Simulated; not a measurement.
## One crystal, many levels of theory: GaP (zincblende (110) film, 5 layers)

Wanted: a ladder of band gaps for GaP (zincblende (110) film, 5 layers), cheapest first.

Calculated with an electronic-structure code; density functionals, hybrids and G0W0, plane waves, PAW.

## Step 1: The structure

The cell holds 10 atoms: 5 Ga and 5 P. Cell: a = 3.854 Å, b = 5.450 Å, c = 39.100 Å, α = 90.0°, β = 90.0°, γ = 90.0°. It derives from GaP. Vacuum lies along c.

Coordinates:

```cif
data_structure
_symmetry_space_group_name_H-M 'P 1'
_symmetry_Int_Tables_number 1
_cell_length_a 3.8541
_cell_length_b 5.4505
_cell_length_c 39.1000
_cell_angle_alpha 90.000
_cell_angle_beta 90.000
_cell_angle_gamma 90.000
_cell_volume 821.36
loop_
_atom_site_label
_atom_site_type_symbol
_atom_site_fract_x
_atom_site_fract_y
_atom_site_fract_z
_atom_site_occupancy
Ga1 Ga 0.00000 0.05318 0.41401 1
P2 P 0.50000 0.25789 0.39839 1
Ga3 Ga 0.50000 0.47874 0.45007 1
P4 P 0.00000 0.72626 0.45154 1
Ga5 Ga 0.00000 0.98336 0.50000 1
P6 P 0.50000 0.23452 0.50000 1
Ga7 Ga 0.50000 0.47874 0.54993 1
P8 P 0.00000 0.72626 0.54846 1
Ga9 Ga 0.00000 0.05318 0.58599 1
P10 P 0.50000 0.25789 0.60161 1
```

The structure was relaxed with LDA (ions only). The runs that relaxed it are not among those shown. The default PAW set here is soft_2. Its files were made with PBE. The Coulomb interaction is cut off across the vacuum.

## Step 2: LDA on the 6×4×1 mesh

Levels along a band path, at the cheap level, show where the edges lie and whether the meshes to come will hold them.

This step: DFT, LDA, plane waves, PAW.

The input, input.yaml:

```yaml
crystal:
  lattice:
    - [3.8540855109, 0.0, 0.0]
    - [0.0, 5.4505, 0.0]
    - [0.0, 0.0, 39.1]
  atoms:
    - { symbol: Ga, position: [0.0, 0.0531789809, 0.414009429] }
    - { symbol: P, position: [0.5, 0.2578852108, 0.3983916418] }
    - { symbol: Ga, position: [0.5, 0.478742144, 0.4500694113] }
    - { symbol: P, position: [0.0, 0.7262558096, 0.4515372254] }
    - { symbol: Ga, position: [0.0, -0.0166443254, 0.5] }
    - { symbol: P, position: [0.5, 0.2345200346, 0.5] }
    - { symbol: Ga, position: [0.5, 0.478742144, 0.5499305887] }
    - { symbol: P, position: [0.0, 0.7262558096, 0.5484627746] }
    - { symbol: Ga, position: [0.0, 0.0531789809, 0.585990571] }
    - { symbol: P, position: [0.5, 0.2578852108, 0.6016083582] }
  periodic: [true, true, false]
kpoints:
  mp_grid: { grid: [6, 4, 1] }
  band_path:
    path: [[0, 0, 0], [0.5, 0, 0], [0.5, 0.5, 0], [0, 0.5, 0], [0, 0, 0]]
    npoints: 6
hamiltonian:
  xc: lda
scf:
  occupations: { method: fermi_dirac, width: 0.02 }
  n_extra_bands: 7
output:
  eigenvalues: true
  write_density: true
  write_potential: true
  elf: true
  volumetric_format: npy
```

Run with:

```console
dft run input.yaml --threads 3 --pin off --max-ram 64512MiB --backend cuda --events-out ev --progress --plain --runs-dir out --devices 1 --max-vram 24GiB  # rebuilt from the run's record
```

Numbers of over 12 decimals in the logs are rounded to 6 here.

Log:

```text
scf.n_extra_bands = 7 over 45 filled bands (N_el = 90.0): the run solves 52 bands
GPUs: using 1 of 1 available (devices: 1).
Engine: dft, x86_64-unknown-linux-gnu
Pseudopotentials: kind: paw
Pseudopotential: Ga, paw, valence charge 13, recommended cutoff 420 eV (normal), Ga.paw
Pseudopotential: P, paw, valence charge 5, recommended cutoff 420 eV (normal), P.paw
Functional definition: SPW92
  exchange = slater_x
  correlation = pw_c
device memory: the entry about to start is reckoned to put 6.7 GiB on a device that reports 56.7 GiB free (of which the cap on the GPU budget leaves the run 24.0 GiB)
GPU FFT provider: cuFFT
GPU libraries: cuBLAS 13.8.2, cuFFT 12.4.0, cuSOLVER 12.3.4
Crystal: 10 atoms, lattice volume = 821.362 Å³
Basis set: ecut = 420 eV, 16081 PW (Γ)
Bands: 52, of which v1, the nominal top of the filled ones, is band 45 counted from 1 (44 counted from 0)
Symmetry: 4 space group operations
Space group: Pmm2 (ITA 25), of the structure as read, at distance tolerance 9.4e-5 Å
k-points: 12 of 24 (time reversal used)
Non-local potential: Ga, projectors of the file, l = 0: 2, l = 1: 2, l = 2: 3, l = 3: 1
Non-local potential: P, projectors of the file, l = 0: 2, l = 1: 2, l = 2: 2
PAW form: soft (Blöchl's): semilocal exchange-correlation on the pseudo side does not see the compensation charge
PAW frozen core: Ga, regenerated for the run's functional, and the local potential with it (the file was generated under x = pbe(κ = 0.804, μ = 0.219515), c = pbe(β = 0.066725))
PAW frozen core: P, regenerated for the run's functional, and the local potential with it (the file was generated under x = pbe(κ = 0.804, μ = 0.219515), c = pbe(β = 0.066725))
PAW one-centre angular grid: Ga, 590 points (default); XC on 64 Gauss nodes
PAW one-centre angular grid: P, 110 points (default); XC on 64 Gauss nodes
Initial density: superposition of atomic densities (neutral atoms: chi_scale 0, normalization atom), corrected by the library's trained network
Initial wavefunctions: pseudopotential atomic-orbital guess
GPU buffer pool allocated for 291600 grid points (all kernels)
GPU transforms: local potential and band sums: pruned to the plane-wave sphere, on 25×40×270
Functional: x = slater, c = lda
SCF iter   1: F=—  HF=-22166.198017 eV  |F-HF|=—  |Δ(HF+E_count)|=         —  Δρ=3.13e-3  dr2=8.12e-2  ethr=1.77e-3  ⟨swp⟩=13.2  Hψ=3724  notcnv=0  defer=1
preconditioner: auto → Resta (q_TF=auto, 1.887 Å⁻¹)  ε∞=1.9  [insulator: Δε(μ)=0.810 eV  Ē_g=13.114 eV  σ=0.020 eV  W_gap=1.00  n_scr=82 (ndim 8)  ℏωp=12.3 eV  f_vac=0.718  D(μ)=0.00/eV (n_scr^D=0)  ε∞_Penn≈1.9  vacuum switching on, ρ_ref=1.2e-2 e/Å³]
SCF iter   2: F=—  HF=-22166.176932 eV  |F-HF|=—  |Δ(HF+E_count)|=   2.11e-2  Δρ=1.44e-3  dr2=2.32e-2  ethr=9.03e-5  ⟨swp⟩=4.2  Hψ=1336  notcnv=0  defer=21
SCF iter   3: F=—  HF=-22166.176088 eV  |F-HF|=—  |Δ(HF+E_count)|=   8.44e-4  Δρ=7.06e-4  dr2=1.69e-2  ethr=2.58e-5  ⟨swp⟩=4.2  Hψ=1254  notcnv=0  defer=21
SCF iter   4: F=—  HF=-22166.173846 eV  |F-HF|=—  |Δ(HF+E_count)|=   2.24e-3  Δρ=2.54e-4  dr2=3.64e-4  ethr=1.88e-5  ⟨swp⟩=3.2  Hψ=858  notcnv=0  defer=21
SCF iter   5: F=—  HF=-22166.173710 eV  |F-HF|=—  |Δ(HF+E_count)|=   1.36e-4  Δρ=5.32e-5  dr2=2.34e-5  ethr=4.04e-7  ⟨swp⟩=3.6  Hψ=1608  notcnv=0  defer=21
SCF iter   6: F=—  HF=-22166.173918 eV  |F-HF|=—  |Δ(HF+E_count)|=   2.07e-4  Δρ=1.85e-5  dr2=3.15e-6  ethr=2.60e-8  ⟨swp⟩=2.7  Hψ=1382  notcnv=0  defer=21
SCF iter   7: F=—  HF=-22166.173918 eV  |F-HF|=—  |Δ(HF+E_count)|=   5.17e-8  Δρ=4.63e-6  dr2=3.40e-7  ethr=3.50e-9  ⟨swp⟩=2.7  Hψ=1430  notcnv=0  defer=21
SCF iter   8: F=-22166.173918 eV  HF=-22166.173918 eV  |F-HF|=1.38e-10  |Δ(HF+E_count)|=  5.09e-11  Δρ=1.68e-6  dr2=2.74e-8  ethr=1.11e-10  ⟨swp⟩=13.3  Hψ=2254  notcnv=0
SCF 1 converged in 8 iterations: F = -22166.173918 eV  dr2 = 2.74e-8
[...]
device memory: the entry about to start is reckoned to put 8.2 GiB on a device that reports 56.5 GiB free (of which the cap on the GPU budget leaves the run 23.9 GiB)
NSCF: frozen V_eff on 25 k-points, pencils in batches of 32, up to order 232
WARN: The output density's exchange-correlation potential varies sharply where the density is thin. Do not read a vacuum level from v_tot or v_xc, or from such a field of the output density. On a cell that repeats whose density bears no net charge and no dipole along the vacuum's axis use v_es (v_loc + v_h of the components); under efield.dipole_correction with no amplitude use v_es + v_field, which holds any externa [...]
SCF converged after 8 iterations
Free energy (F): -22166.173918 eV
Harris-Foulkes:  -22166.173918 eV  (|F-HF|=1.38e-10)
Internal energy: -22166.173918 eV  (E = F + TS)
E sigma→0 (E₀):  -22166.173918 eV
Fermi energy:    -5.117028 eV
--- Per-component energies (eV) ---
  E_band       = -1423.627238
  E_kinetic    = 929.888729
  E_local      = -248005.023384  (includes V_loc(G=0)·N_el)
  E_nonlocal   = 2308.512245
  E_hartree    = 123022.077539
  E_xc         = -648.205355
  E_vxc        = -594.974669  (∫ρ·V_xc dr)
  E_paw        = -12261.738358  (= ΣΔE_a)
  E_vpaw       = -2106.212965  (= ΣTr[D̂ρ^β])
  E_aug_tail   = -0.000581  (compensation charges beyond the density's cutoff)
  E_ewald      = 112479.086090
  E_core_change = 9.229157  (= ΣΔE_core)
  E_smearing   = -0.000000  (= −TS)
  E_closure    = -0.000000  (closes the sum)
  Σ components = -22166.173918   (vs F -22166.173918, Δ=0.00e0)
--- Band table (eV; the first three rows and the last of 12) ---
[... rows of the band table ...]
```

Wall time 5.8 s (1 × NVIDIA H100 80GB HBM3 (shared by 3 runs) with 3 threads of AMD EPYC 7R13 (Zen 3), shared host); peak memory 1.3 GiB.

Numbers from this step:

```
filled bands                    : 45
gap                             : 0.8838 eV
valence top at                  : Γ
conduction bottom at            : X
least direct gap                : 1.487 eV
cell height                     : 39.1 Å
thickness between outer atoms   : 7.946 Å
ionisation potential (top face) : 5.559 eV
electron affinity (top face)    : 4.675 eV
```

The gap is indirect, with the least direct gap 0.60 eV higher.

## Step 3: LDA+SOC on the 6×4×1 mesh

The many-body steps leave out spin-orbit coupling, so its effect is taken from a two-component run, with twice the bands.

This step: DFT, LDA with spin-orbit coupling, plane waves, PAW.

input.yaml, as its differences from that of step 2:

```diff
@@ -20,4 +20,4 @@
   band_path:
-    path: [[0, 0, 0], [0.5, 0, 0], [0.5, 0.5, 0], [0, 0.5, 0], [0, 0, 0]]
-    npoints: 6
+    path: [[0.0, 0.0, 0.0], [0.5, 0.0, 0.0], [0.5, 0.5, 0.0], [0.0, 0.5, 0.0]]
+    npoints: 1
 hamiltonian:
@@ -26,8 +26,7 @@
   occupations: { method: fermi_dirac, width: 0.02 }
-  n_extra_bands: 7
+  n_extra_bands: 14
+magnetization:
+  noncollinear: true
+  spin_orbit: true
 output:
   eigenvalues: true
-  write_density: true
-  write_potential: true
-  elf: true
-  volumetric_format: npy
```

Log:

```text
[...]
GPUs: using 1 of 1 available (devices: 1).
[...]
non-collinear run that drives no moment, with spin-orbit: no starting moment large enough to seed its density (crystal.atoms[].spin), no starting occupations that ask for one, no magnetisation constraint and no magnetic field, so the semilocal B_xc is pinned to zero
[...]
GPU FFT provider: cuFFT
GPU libraries: cuBLAS 13.8.2, cuFFT 12.4.0, cuSOLVER 12.3.4
Crystal: 10 atoms, lattice volume = 821.362 Å³
Basis set: ecut = 420 eV, 16081 PW (Γ)
Bands: 104, of which v1, the nominal top of the filled ones, is band 90 counted from 1 (89 counted from 0)
Symmetry: 4 space group operations + 4 with time reversal
[...]
k-points: 12 of 24 (time reversal used)
Projection manifold: j_resolved (fully-relativistic pseudo-atomic orbitals)
[...]
GPU buffer pool allocated for 291600 grid points (all kernels)
[...]
Magnetization: |M| = 0.0000 μB,  M = (+0.0000, +0.0000, +0.0000) μB
Absolute magnetization: 0.0000 μB (∫|m|)
  site 0: m = (+0.0000, +0.0000, +0.0000) μB, |m| = 0.0000 μB  (R = 0.95 Å)
  site 1: m = (+0.0000, +0.0000, +0.0000) μB, |m| = 0.0000 μB  (R = 0.95 Å)
  site 2: m = (+0.0000, +0.0000, +0.0000) μB, |m| = 0.0000 μB  (R = 0.97 Å)
  site 3: m = (+0.0000, +0.0000, +0.0000) μB, |m| = 0.0000 μB  (R = 0.95 Å)
  site 4: m = (+0.0000, +0.0000, +0.0000) μB, |m| = 0.0000 μB  (R = 0.97 Å)
  site 5: m = (+0.0000, +0.0000, +0.0000) μB, |m| = 0.0000 μB  (R = 0.97 Å)
  site 6: m = (+0.0000, +0.0000, +0.0000) μB, |m| = 0.0000 μB  (R = 0.97 Å)
  site 7: m = (+0.0000, +0.0000, +0.0000) μB, |m| = 0.0000 μB  (R = 0.95 Å)
  site 8: m = (+0.0000, +0.0000, +0.0000) μB, |m| = 0.0000 μB  (R = 0.95 Å)
  site 9: m = (+0.0000, +0.0000, +0.0000) μB, |m| = 0.0000 μB  (R = 0.95 Å)
Free energy (F): -22166.557819 eV
[...]
Internal energy: -22166.557819 eV  (E = F + TS)
E sigma→0 (E₀):  -22166.557819 eV
Fermi energy:    -5.116401 eV
[...]
--- Band table (eV; the first three rows and the last of 12) ---
[... rows of the band table ...]
[key lines of the parts left out:]
SCF converged after 10 iterations
```

Wall time 7.3 s (1 × NVIDIA H100 80GB HBM3 (shared by 3 runs) with 3 threads); peak memory 1.4 GiB.

Numbers from this step:

```yaml
gap: 0.8820 eV
valence_top_at: Γ
conduction_bottom_at: X
least_direct_gap: 1.487 eV
cell_height: 39.1 Å
thickness_between_outer_atoms: 7.946 Å
ionisation_potential_top_face: 5.557 eV
electron_affinity_top_face: 4.675 eV
```

The gap is that of LDA.

## Step 4: HSE06 on the 6×4×1 mesh

HSE06 mixes in a quarter of exact exchange at short range. Exchange couples all pairs of k points, which makes a full band path dear, so levels are read on the mesh and at chosen points.

This step: DFT, HSE06, plane waves, PAW.

input.yaml, as its differences from that of step 3:

```diff
@@ -23,10 +23,11 @@
 hamiltonian:
-  xc: lda
+  xc: hse06
 scf:
-  occupations: { method: fermi_dirac, width: 0.02 }
-  n_extra_bands: 14
-magnetization:
-  noncollinear: true
-  spin_orbit: true
+  occupations: { method: fixed }
+  n_extra_bands: 7
 output:
   eigenvalues: true
+  write_density: true
+  write_potential: true
+  elf: true
+  volumetric_format: npy
```

Log:

```text
[...]
GPUs: using 1 of 1 available (devices: 1).
[...]
davidson cushion auto → on  (no smearing: the cushion is to keep the highest requested band from converging to the state above it; pin scf.eigensolver.cushion to override)
[...]
GPU FFT provider: cuFFT
GPU libraries: cuBLAS 13.8.2, cuFFT 12.4.0, cuSOLVER 12.3.4
Crystal: 10 atoms, lattice volume = 821.362 Å³
Basis set: ecut = 420 eV, 16081 PW (Γ)
[...]
Free energy (F): -22700.738606 eV
Frozen-core exchange: fock
[...]
Internal energy: -22700.738606 eV  (E = F + TS)
E sigma→0 (E₀):  -22700.738606 eV
Fermi energy:    -5.871019 eV
[...]
--- Band table (eV; the first three rows and the last of 12) ---
[... rows of the band table ...]
  the weakly bound empty levels are not read free of the cell's end (exact_exchange)
```

The job ended after 59 s (1 × NVIDIA H100 80GB HBM3 (shared by 3 runs) with 3 threads; peak memory 2.4 GiB; 1.7 min of CPU time).

This step gave:

| Quantity | Value |
| --- | --- |
| gap | 1.611 eV |
| valence top at | Γ |
| conduction bottom at | X |
| least direct gap | 2.249 eV |
| ionisation potential (top face) | 5.871 eV |
| electron affinity (top face) | 4.260 eV |

The gap stands +0.73 eV against LDA.

## Step 5: G0W0@LDA, 6×4×1 mesh, 866 empty bands, screening to 60 eV

G0W0 replaces the xc potential by the self-energy, built once from these orbitals. Only a window of levels is corrected, while the sums run over the empty bands that the input names.

This step: G0W0 on LDA, plane waves, PAW.

input.yaml, as its differences from that of step 4:

```diff
@@ -19,15 +19,12 @@
   mp_grid: { grid: [6, 4, 1] }
-  band_path:
-    path: [[0.0, 0.0, 0.0], [0.5, 0.0, 0.0], [0.5, 0.5, 0.0], [0.0, 0.5, 0.0]]
-    npoints: 1
 hamiltonian:
-  xc: hse06
+  xc: lda
 scf:
   occupations: { method: fixed }
-  n_extra_bands: 7
-output:
-  eigenvalues: true
-  write_density: true
-  write_potential: true
-  elf: true
-  volumetric_format: npy
+  convergence: { dr2_threshold: 1.0e-10 }
+gw:
+  n_empty_bands: 866
+  ecut_chi: 60.0
+  qp_bands: [v2, c2]
+  qp_kpoints: band_edges
+  screening: { model: contour_deformation }
```

Log:

```text
GPUs: using 1 of 1 available (devices: 1).
[...]
GPU FFT provider: cuFFT
GPU libraries: cuBLAS 13.8.2, cuFFT 12.4.0, cuSOLVER 12.3.4
Crystal: 10 atoms, lattice volume = 821.362 Å³
Basis set: ecut = 420 eV, 16081 PW (Γ)
Bands: 55, of which v1, the nominal top of the filled ones, is band 45 counted from 1 (44 counted from 0)
[... 1 set-up line as in the run before ...]
[...]
k-points: 12 of 24 (time reversal used)
[...]
1    47     -3.5116    -8.9634    -3.5711   -13.3225  0.7525    -2.7068    -2.7237  root
[...]
11    44     -6.2612   -15.7924     1.5996   -13.8736  0.7272    -6.5831    -6.5804  root
    11    45     -6.0083   -15.5142     1.6652   -13.5119  0.7182    -6.3485    -6.3453  root
    11    46     -4.2182    -7.9036    -3.4308   -12.0365  0.7568    -3.5036    -3.5162  root
    11    47     -3.0824    -7.5360    -3.7504   -11.9248  0.7321    -2.4279    -2.4440  root
[key lines of the parts left out:]
SCF converged after 11 iterations
Free energy (F): -22166.173918 eV
Fermi energy:    -5.558998 eV
```

Run time: 67 s. Hardware: 1 × NVIDIA H100 80GB HBM3 (shared by 3 runs) with 3 threads; peak memory 6.1 GiB.

Numbers from this step:

| Property | Result |
| --- | --- |
| bands summed | 911 |
| plane waves in the screening matrix | 887 |
| G0W0 gap on the mesh | 1.653 eV |
| k of the valence top | 0, 0, 0 |
| k of the conduction bottom | -0.5, 0, 0 |
| starting gap on the mesh | 0.8838 eV |
| least direct G0W0 gap on the computed points | 2.367 eV |

The gap on the mesh goes from 0.88 eV to 1.65 eV, a correction of +0.77 eV. Between the two edge states, bare exchange in place of the xc potential would open the gap by 5.24 eV, and correlation takes back 4.47 eV.

## Step 6: The ladder

Times are wall times on 1 × NVIDIA H100 80GB HBM3 (shared by 3 runs) with 3 threads of AMD EPYC 7R13 (Zen 3), shared host, good to a factor of about two. G0W0 rows are gaps on the mesh, lowered by the amount that the mesh misses the start's edges, a rough step that assumes the same correction there, and left as they are where G0W0 moved an edge. Each GW time includes its own self-consistent start, and the row with a band path holds that path's cost.

| level | mesh | empty bands, cutoff | gap (eV) | least direct gap (eV) | time |
| --- | --- | --- | --- | --- | --- |
| LDA | 6×4×1 | - | 0.88 | 1.49 | 5.8 s |
| LDA+SOC | 6×4×1 | - | 0.88 | 1.49 | 7.3 s |
| HSE06 | 6×4×1 | - | 1.61 | 2.25 | 59 s |
| G0W0@LDA | 6×4×1 | 866, 60 eV | 1.65 | - | 67 s |

## Step 7: Summary of results

```json
{
 "LDA": "0.88 eV",
 "LDA+SOC": "0.88 eV",
 "HSE06": "1.61 eV",
 "G0W0@LDA": "1.65 eV (911 bands)",
 "how G0W0 is read": "gap on the mesh, lowered by the amount that the mesh misses the start's edges, a rough step that assumes the same correction there",
 "known limits": "not at the basis limit; coarse mesh for a sheet; no spin-orbit coupling"
}
```

In words: The lowest rung within 0.25 eV of G0W0@LDA is HSE06 (1.61 eV). Of the functionals, HSE06 lies nearest G0W0@LDA (−0.04 eV). Spin-orbit coupling changes the LDA gap by −0.002 eV; only rows marked SOC hold it. Bands and cutoff are finite, so the gap is not at the basis limit. The miss can reach some tenths of an eV and take either sign; the mesh is an error of its own. In a film the band edges may be surface states, so its gap need not approach the bulk's. At these cutoffs the gaps of films stand short of the band limit, often by tenths of an eV, while the trend with thickness is less touched. The mesh in the plane is coarse for a sheet; gap and any exciton binding can still move on denser ones.

[Paths, hosts, dates, memory and timing lines, banners, echoed tables and standing remarks are left out of the program output.]

[Logs are printed without paths, hosts, clocks, repeated set-up lines and the standing remarks that a program may print on its own settings, such as how far it seeks lower states.]

[Runs of the session that timed out or met a known fault of the program may be left out.]

[Cells called generated may have been cut or substituted from an entry of the Crystallography Open Database or the Materials Project.]

[Hosts, paths, dates, database ids (printed as entryN), source tags and the programs' standing remarks are cut or masked in the printed files.]
